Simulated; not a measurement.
# Pulling apart: C2, between Ag (111) faces with pyramids, part 3 of 6

Wanted: the geometry, energy and conductance at each step of a pull.

DFT PBE, plane waves, PAW; relaxation of a junction, electrodes held but for their tips (the session's first sound run).

So far, conductance of the junction (G₀): step 3 (transmission, displacement 0 Å) 0.130.

## 5. Transmission, displacement 0.3 Å

This step: DFT PBE, plane waves, PAW; transmission of a junction between electrodes.

The transmission is computed for this geometry in the same way.

File input.yaml:

```yaml
crystal:
  lattice:
    - [8.8034794258, 0.0, 0.0]
    - [4.4017397129, 7.6240368244, 0.0]
    - [0.0, 0.0, 26.9775920478]
  atoms:
    - { symbol: Ag, position: [0.722222222, 0.722222222, 0.0] }
    - { symbol: Ag, position: [0.722222222, 0.055555556, 0.0] }
    - { symbol: Ag, position: [0.722222222, 0.388888889, 0.0] }
    - { symbol: Ag, position: [0.055555556, 0.722222222, 0.0] }
    - { symbol: Ag, position: [0.0555555557, 0.0555555557, 0.0] }
    - { symbol: Ag, position: [0.0555555557, 0.3888888887, 0.0] }
    - { symbol: Ag, position: [0.388888889, 0.722222222, 0.0] }
    - { symbol: Ag, position: [0.3888888887, 0.0555555557, 0.0] }
    - { symbol: Ag, position: [0.388888889, 0.388888889, 0.0] }
    - { symbol: Ag, position: [0.8333333333, 0.8333333333, 0.088814584] }
    - { symbol: Ag, position: [0.833333333, 0.166666667, 0.088814584] }
    - { symbol: Ag, position: [0.833333333, 0.5, 0.088814584] }
    - { symbol: Ag, position: [0.166666667, 0.833333333, 0.088814584] }
    - { symbol: Ag, position: [0.1666666667, 0.1666666667, 0.088814584] }
    - { symbol: Ag, position: [0.166666667, 0.5, 0.088814584] }
    - { symbol: Ag, position: [0.5, 0.833333333, 0.088814584] }
    - { symbol: Ag, position: [0.5, 0.166666667, 0.088814584] }
    - { symbol: Ag, position: [0.5, 0.5, 0.088814584] }
    - { symbol: Ag, position: [0.9444444443, 0.9444444443, 0.177629168] }
    - { symbol: Ag, position: [0.944444444, 0.277777778, 0.177629168] }
    - { symbol: Ag, position: [0.9444444443, 0.6111111113, 0.177629168] }
    - { symbol: Ag, position: [0.277777778, 0.944444444, 0.177629168] }
    - { symbol: Ag, position: [0.277777778, 0.277777778, 0.177629168] }
    - { symbol: Ag, position: [0.277777778, 0.611111111, 0.177629168] }
    - { symbol: Ag, position: [0.6111111113, 0.9444444443, 0.177629168] }
    - { symbol: Ag, position: [0.611111111, 0.277777778, 0.177629168] }
    - { symbol: Ag, position: [0.611111111, 0.611111111, 0.177629168] }
    - { symbol: Ag, position: [0.3930900744, 0.3930900744, 0.2643237907] }
    - { symbol: Ag, position: [0.7138198512, 0.3930900744, 0.2643237907] }
    - { symbol: Ag, position: [0.3930900744, 0.7138198512, 0.2643237907] }
    - { symbol: Ag, position: [0.5, 0.5, 0.3554516952] }
    - { symbol: C, position: [0.5, 0.5, 0.4323084833] }
    - { symbol: C, position: [0.5, 0.5, 0.4788769327] }
    - { symbol: Ag, position: [0.5, 0.5, 0.5557337208] }
    - { symbol: Ag, position: [0.6069099256, 0.6069099256, 0.6468616253] }
    - { symbol: Ag, position: [0.2861801488, 0.6069099256, 0.6468616253] }
    - { symbol: Ag, position: [0.6069099256, 0.2861801488, 0.6468616253] }
    - { symbol: Ag, position: [0.388888889, 0.388888889, 0.733556248] }
    - { symbol: Ag, position: [0.388888889, 0.722222222, 0.733556248] }
    - { symbol: Ag, position: [0.3888888887, 0.0555555557, 0.733556248] }
    - { symbol: Ag, position: [0.722222222, 0.388888889, 0.733556248] }
    - { symbol: Ag, position: [0.722222222, 0.722222222, 0.733556248] }
    - { symbol: Ag, position: [0.722222222, 0.055555556, 0.733556248] }
    - { symbol: Ag, position: [0.0555555557, 0.3888888887, 0.733556248] }
    - { symbol: Ag, position: [0.055555556, 0.722222222, 0.733556248] }
    - { symbol: Ag, position: [0.0555555557, 0.0555555557, 0.733556248] }
    - { symbol: Ag, position: [0.5, 0.5, 0.822370832] }
    - { symbol: Ag, position: [0.5, 0.833333333, 0.822370832] }
    - { symbol: Ag, position: [0.5, 0.166666667, 0.822370832] }
    - { symbol: Ag, position: [0.833333333, 0.5, 0.822370832] }
    - { symbol: Ag, position: [0.8333333333, 0.8333333333, 0.822370832] }
    - { symbol: Ag, position: [0.833333333, 0.166666667, 0.822370832] }
    - { symbol: Ag, position: [0.166666667, 0.5, 0.822370832] }
    - { symbol: Ag, position: [0.166666667, 0.833333333, 0.822370832] }
    - { symbol: Ag, position: [0.1666666667, 0.1666666667, 0.822370832] }
    - { symbol: Ag, position: [0.611111111, 0.611111111, 0.911185416] }
    - { symbol: Ag, position: [0.6111111113, 0.9444444443, 0.911185416] }
    - { symbol: Ag, position: [0.611111111, 0.277777778, 0.911185416] }
    - { symbol: Ag, position: [0.9444444443, 0.6111111113, 0.911185416] }
    - { symbol: Ag, position: [0.9444444443, 0.9444444443, 0.911185416] }
    - { symbol: Ag, position: [0.944444444, 0.277777778, 0.911185416] }
    - { symbol: Ag, position: [0.277777778, 0.611111111, 0.911185416] }
    - { symbol: Ag, position: [0.277777778, 0.944444444, 0.911185416] }
    - { symbol: Ag, position: [0.277777778, 0.277777778, 0.911185416] }
kpoints:
  mp_grid: { grid: [4, 4, 1] }
scf:
  occupations: { method: fermi_dirac, width: 0.1 }
hamiltonian:
  xc: pbe
output:
  transmission:
    leads: [[55, 0]]
    e_range: [-0.42, 0.42]
    de: 0.035
    kmesh: [4, 4]
  write_potential: true
  write_density: true
  volumetric_format: npy
```

Started as:

```bash
$ dft run input.yaml --threads 16 --pin off --max-ram 61440MiB --backend cuda --events-out ev --progress --plain --runs-dir out --max-vram 78GiB
```

Numbers of over 12 decimals in the logs are rounded to 6 here.

The log of the run:

```text
[...]
Crystal: 64 atoms, lattice volume = 1810.683 Å³
Basis set: ecut = 420 eV, 35437 PW (Γ)
Bands: 712, of which v1, the nominal top of the filled ones, is band 593 counted from 1 (592 counted from 0)
Symmetry: 12 space group operations
[...]
k-points: 4 of 16
[...]
SCF iter   1: F=—  HF=-471102.836745 eV  |F-HF|=—  |Δ(HF+E_count)|=         —  Δρ=3.59e-3  dr2=2.11e0  ethr=1.77e-3  ⟨swp⟩=5.0  Hψ=9877  notcnv=0  defer=337
[...]
SCF iter   6: F=—  HF=-471102.583631 eV  |F-HF|=—  |Δ(HF+E_count)|=   6.59e-2  Δρ=1.16e-3  dr2=2.68e-1  ethr=7.65e-5  ⟨swp⟩=2.0  Hψ=2562  notcnv=0  defer=337
[...]
SCF iter  12: F=—  HF=-471102.538566 eV  |F-HF|=—  |Δ(HF+E_count)|=   2.22e-2  Δρ=7.00e-6  dr2=8.33e-6  ethr=5.38e-9  ⟨swp⟩=2.0  Hψ=3884  notcnv=0  defer=339
[...]
SCF iter  14: F=-471102.538566 eV  HF=-471102.538566 eV  |F-HF|=1.51e-9  |Δ(HF+E_count)|=   1.02e-8  Δρ=4.13e-7  dr2=4.80e-9  ethr=8.43e-12  ⟨swp⟩=12.0  Hψ=13672  notcnv=0
SCF 1 converged in 14 iterations: F = -471102.538566 eV  dr2 = 4.80e-9
[...]
transmission: 14 of 136 steps passed
transmission: 29 of 136 steps passed
[...]
transmission: 136 of 136 steps passed
[...]
SCF converged after 14 iterations
[...]
--- Transmission ---
  basis      : 583 plane waves across, 34 finite elements along
  points     : 4, standing for a mesh of 4 x 4
  on the GPU : 4 of these points
[...]
filled         : 1.7 meV over the level at which it is neutral
    channels       : 7.687500e0 a spin
[...]
junction   : crystal 0 to crystal 0, -0.50 to 24.08 Å
    transmission   : 1.161912e-1 a spin
[...]
resistance     : 6.9029e-2 Ω µm² beyond half of each lead's own
```

It took 56 s on 1 × NVIDIA GB200 with 16 threads of Arm Neoverse V2, shared host; peak memory 6.1 GiB; 6.2 min of CPU time.

Numbers from this step:

| Quantity | Value |
| --- | --- |
| energy at zero smearing | -471102.1806 eV |
| transmission at the energy nearest the Fermi level, one spin | 0.1162 |
| step of the lead's Hamiltonian | 33.6 meV |
| conductance of the junction | 0.1235 G₀ |
| conductance of the bulk lead, a 3×3 cell, mean over the mesh | 7.668 G₀ |

The transmission, one spin by energy, zero at the Fermi level:

| energy (eV) | transmission, one spin |
| --- | --- |
| -0.420 | 1.80 |
| -0.385 | 0.911 |
| -0.350 | 0.376 |
| -0.315 | 0.253 |
| -0.280 | 0.203 |
| -0.245 | 0.175 |
| -0.210 | 0.158 |
| -0.175 | 0.146 |
| -0.140 | 0.135 |
| -0.105 | 0.128 |
| -0.070 | 0.122 |
| -0.035 | 0.119 |
| 0.000 | 0.116 |
| 0.035 | 0.124 |
| 0.070 | 0.148 |
| 0.105 | 0.163 |
| 0.140 | 0.161 |
| 0.175 | 0.159 |
| 0.210 | 0.154 |
| 0.245 | 0.144 |
| 0.280 | 0.141 |
| 0.315 | 0.204 |
| 0.350 | 0.304 |
| 0.385 | 0.356 |
| 0.420 | 0.350 |

The conductance is 0.123 G₀. The conductance is 0.95 times that of the last run that gave one. The lead's Hamiltonian steps by 33.6 meV, which the program calls too much for a lead. The largest term of the program's error estimate is 29 %, from band edges of the leads and from resonances.

## 6. Relaxing the junction, displacement 0.6 Å

This step: DFT PBE, plane waves, PAW; relaxation of a junction, electrodes held but for their tips.

The electrodes are moved to a displacement of 0.6 Å, starting from the last relaxed geometry, with the added length put in thirds behind each tip atom and into one gap between the tips; the free atoms then relax.

The cell differs from the one that the last finished run ended in (c 26.978 → 27.278 Å).

File input.yaml:

```yaml
crystal:
  lattice:
    - [8.8034794258, 0.0, 0.0]
    - [4.4017397129, 7.6240368244, 0.0]
    - [0.0, 0.0, 27.2775920478]
  atoms:
    - { symbol: Ag, position: [0.722222222, 0.722222222, 0.0] }
    - { symbol: Ag, position: [0.722222222, 0.055555556, 0.0] }
    - { symbol: Ag, position: [0.722222222, 0.388888889, 0.0] }
    - { symbol: Ag, position: [0.055555556, 0.722222222, 0.0] }
    - { symbol: Ag, position: [0.055555556, 0.055555556, 0.0] }
    - { symbol: Ag, position: [0.055555556, 0.388888889, 0.0] }
    - { symbol: Ag, position: [0.388888889, 0.722222222, 0.0] }
    - { symbol: Ag, position: [0.388888889, 0.055555556, 0.0] }
    - { symbol: Ag, position: [0.388888889, 0.388888889, 0.0] }
    - { symbol: Ag, position: [0.833333333, 0.833333333, 0.087837798] }
    - { symbol: Ag, position: [0.833333333, 0.166666667, 0.087837798] }
    - { symbol: Ag, position: [0.833333333, 0.5, 0.087837798] }
    - { symbol: Ag, position: [0.166666667, 0.833333333, 0.087837798] }
    - { symbol: Ag, position: [0.166666667, 0.166666667, 0.087837798] }
    - { symbol: Ag, position: [0.166666667, 0.5, 0.087837798] }
    - { symbol: Ag, position: [0.5, 0.833333333, 0.087837798] }
    - { symbol: Ag, position: [0.5, 0.166666667, 0.087837798] }
    - { symbol: Ag, position: [0.5, 0.5, 0.087837798] }
    - { symbol: Ag, position: [0.944444444, 0.944444444, 0.175675596] }
    - { symbol: Ag, position: [0.944444444, 0.277777778, 0.175675596] }
    - { symbol: Ag, position: [0.944444444, 0.611111111, 0.175675596] }
    - { symbol: Ag, position: [0.277777778, 0.944444444, 0.175675596] }
    - { symbol: Ag, position: [0.277777778, 0.277777778, 0.175675596] }
    - { symbol: Ag, position: [0.277777778, 0.611111111, 0.175675596] }
    - { symbol: Ag, position: [0.611111111, 0.944444444, 0.175675596] }
    - { symbol: Ag, position: [0.611111111, 0.277777778, 0.175675596] }
    - { symbol: Ag, position: [0.611111111, 0.611111111, 0.175675596] }
    - { symbol: Ag, position: [0.393090074, 0.393090074, 0.261416748] }
    - { symbol: Ag, position: [0.713819851, 0.393090074, 0.261416748] }
    - { symbol: Ag, position: [0.393090074, 0.713819851, 0.261416748] }
    - { symbol: Ag, position: [0.5, 0.5, 0.355208437] }
    - { symbol: C, position: [0.5, 0.5, 0.431219951] }
    - { symbol: C, position: [0.5, 0.5, 0.480942251] }
    - { symbol: Ag, position: [0.5, 0.5, 0.556953766] }
    - { symbol: Ag, position: [0.606909926, 0.606909926, 0.650745455] }
    - { symbol: Ag, position: [0.286180149, 0.606909926, 0.650745455] }
    - { symbol: Ag, position: [0.606909926, 0.286180149, 0.650745455] }
    - { symbol: Ag, position: [0.388888889, 0.388888889, 0.736486607] }
    - { symbol: Ag, position: [0.388888889, 0.722222222, 0.736486607] }
    - { symbol: Ag, position: [0.388888889, 0.055555556, 0.736486607] }
    - { symbol: Ag, position: [0.722222222, 0.388888889, 0.736486607] }
    - { symbol: Ag, position: [0.722222222, 0.722222222, 0.736486607] }
    - { symbol: Ag, position: [0.722222222, 0.055555556, 0.736486607] }
    - { symbol: Ag, position: [0.055555556, 0.388888889, 0.736486607] }
    - { symbol: Ag, position: [0.055555556, 0.722222222, 0.736486607] }
    - { symbol: Ag, position: [0.055555556, 0.055555556, 0.736486607] }
    - { symbol: Ag, position: [0.5, 0.5, 0.824324404] }
    - { symbol: Ag, position: [0.5, 0.833333333, 0.824324404] }
    - { symbol: Ag, position: [0.5, 0.166666667, 0.824324404] }
    - { symbol: Ag, position: [0.833333333, 0.5, 0.824324404] }
    - { symbol: Ag, position: [0.833333333, 0.833333333, 0.824324404] }
    - { symbol: Ag, position: [0.833333333, 0.166666667, 0.824324404] }
    - { symbol: Ag, position: [0.166666667, 0.5, 0.824324404] }
    - { symbol: Ag, position: [0.166666667, 0.833333333, 0.824324404] }
    - { symbol: Ag, position: [0.166666667, 0.166666667, 0.824324404] }
    - { symbol: Ag, position: [0.611111111, 0.611111111, 0.912162202] }
    - { symbol: Ag, position: [0.611111111, 0.944444444, 0.912162202] }
    - { symbol: Ag, position: [0.611111111, 0.277777778, 0.912162202] }
    - { symbol: Ag, position: [0.944444444, 0.611111111, 0.912162202] }
    - { symbol: Ag, position: [0.944444444, 0.944444444, 0.912162202] }
    - { symbol: Ag, position: [0.944444444, 0.277777778, 0.912162202] }
    - { symbol: Ag, position: [0.277777778, 0.611111111, 0.912162202] }
    - { symbol: Ag, position: [0.277777778, 0.944444444, 0.912162202] }
    - { symbol: Ag, position: [0.277777778, 0.277777778, 0.912162202] }
kpoints:
  mp_grid: { grid: [2, 2, 1] }
scf:
  occupations: { method: fermi_dirac, width: 0.1 }
hamiltonian:
  xc: pbe
relax:
  constraints:
    - { sites: [0, 1, 2, 3, 4, 5, 6, 7, 8, 9, 10, 11, 12, 13, 14, 15, 16, 17, 18, 19, 20, 21, 22, 23, 24, 25, 26, 37, 38, 39, 40, 41, 42, 43, 44, 45, 46, 47, 48, 49, 50, 51, 52, 53, 54, 55, 56, 57, 58, 59, 60, 61, 62, 63] }
  f_tol: 0.05
  max_steps: 45
```

The log of the run:

```text
[...]
Crystal: 64 atoms, lattice volume = 1830.819 Å³
Basis set: ecut = 420 eV, 35821 PW (Γ), exchange–correlation on 120×120×384 points (8 copies of the dense FFT grid, shifted against one another)
Bands: 712, of which v1, the nominal top of the filled ones, is band 593 counted from 1 (592 counted from 0)
Symmetry: 12 space group operations
[...]
k-points: 2 of 4
[...]
- { symbol: Ag, position: [0.833333, 0.500000, 0.087838] }
    - { symbol: Ag, position: [0.166667, 0.833333, 0.087838] }
    - { symbol: Ag, position: [0.166667, 0.166667, 0.087838] }
[...]
- { symbol: C, position: [0.500000, 0.500000, 0.433008] }
    - { symbol: C, position: [0.500000, 0.500000, 0.479154] }
[...]
- { symbol: Ag, position: [0.944444, 0.277778, 0.912162] }
    - { symbol: Ag, position: [0.277777778, 0.611111, 0.912162] }
    - { symbol: Ag, position: [0.277778, 0.944444, 0.912162] }
    - { symbol: Ag, position: [0.277777778, 0.277778, 0.912162] }
[key lines of the parts left out:]
SCF converged after 4 iterations
```

The job ended after 5.3 s (1 × NVIDIA GB200 with 16 threads; peak memory 1.6 GiB; 13 s of CPU time).

Step by step:

| step | energy less that of the first step (eV) | largest force component (eV/Å) |
| --- | --- | --- |
| 1 | 0.0000 | 5.3902 |
| 2 | -0.2714 | 1.5946 |
| 3 | -0.2887 | 0.3880 |
| 4 | -0.2898 | 0.0066 |
| 5 | -0.2898 | 0.0150 |

Forces are held to the 12 operations that the run works with; a distortion that breaks them can't arise in this run.

The atoms that moved most (Å):

| atom | dx | dy | dz | length |
| --- | --- | --- | --- | --- |
| C32 | 0.000 | 0.000 | 0.049 | 0.049 |
| C33 | 0.000 | 0.000 | -0.049 | 0.049 |
| Ag34 | 0.000 | 0.000 | -0.032 | 0.032 |
| Ag31 | 0.000 | 0.000 | 0.032 | 0.032 |
| Ag35 | -0.007 | -0.004 | -0.021 | 0.022 |
| Ag36 | 0.007 | -0.004 | -0.021 | 0.022 |
| Ag37 | 0.000 | 0.008 | -0.021 | 0.022 |
| Ag28 | 0.007 | 0.004 | 0.021 | 0.022 |

The largest force component on a free atom ends at 0.015 eV/Å, under the limit of 0.05. The apex atoms end 5.44 Å apart, and their nearest bridge atoms lie at 2.09 Å (Ag–C) and 2.09 Å (Ag–C).

[end of part 3 of 6]

[Logs are printed without paths, hosts, clocks, repeated set-up lines and the standing remarks that a program may print on its own settings, such as how far it seeks lower states.]

[Hosts, paths, dates, database ids (printed as entryN), source tags and the programs' standing remarks are cut or masked in the printed files.]
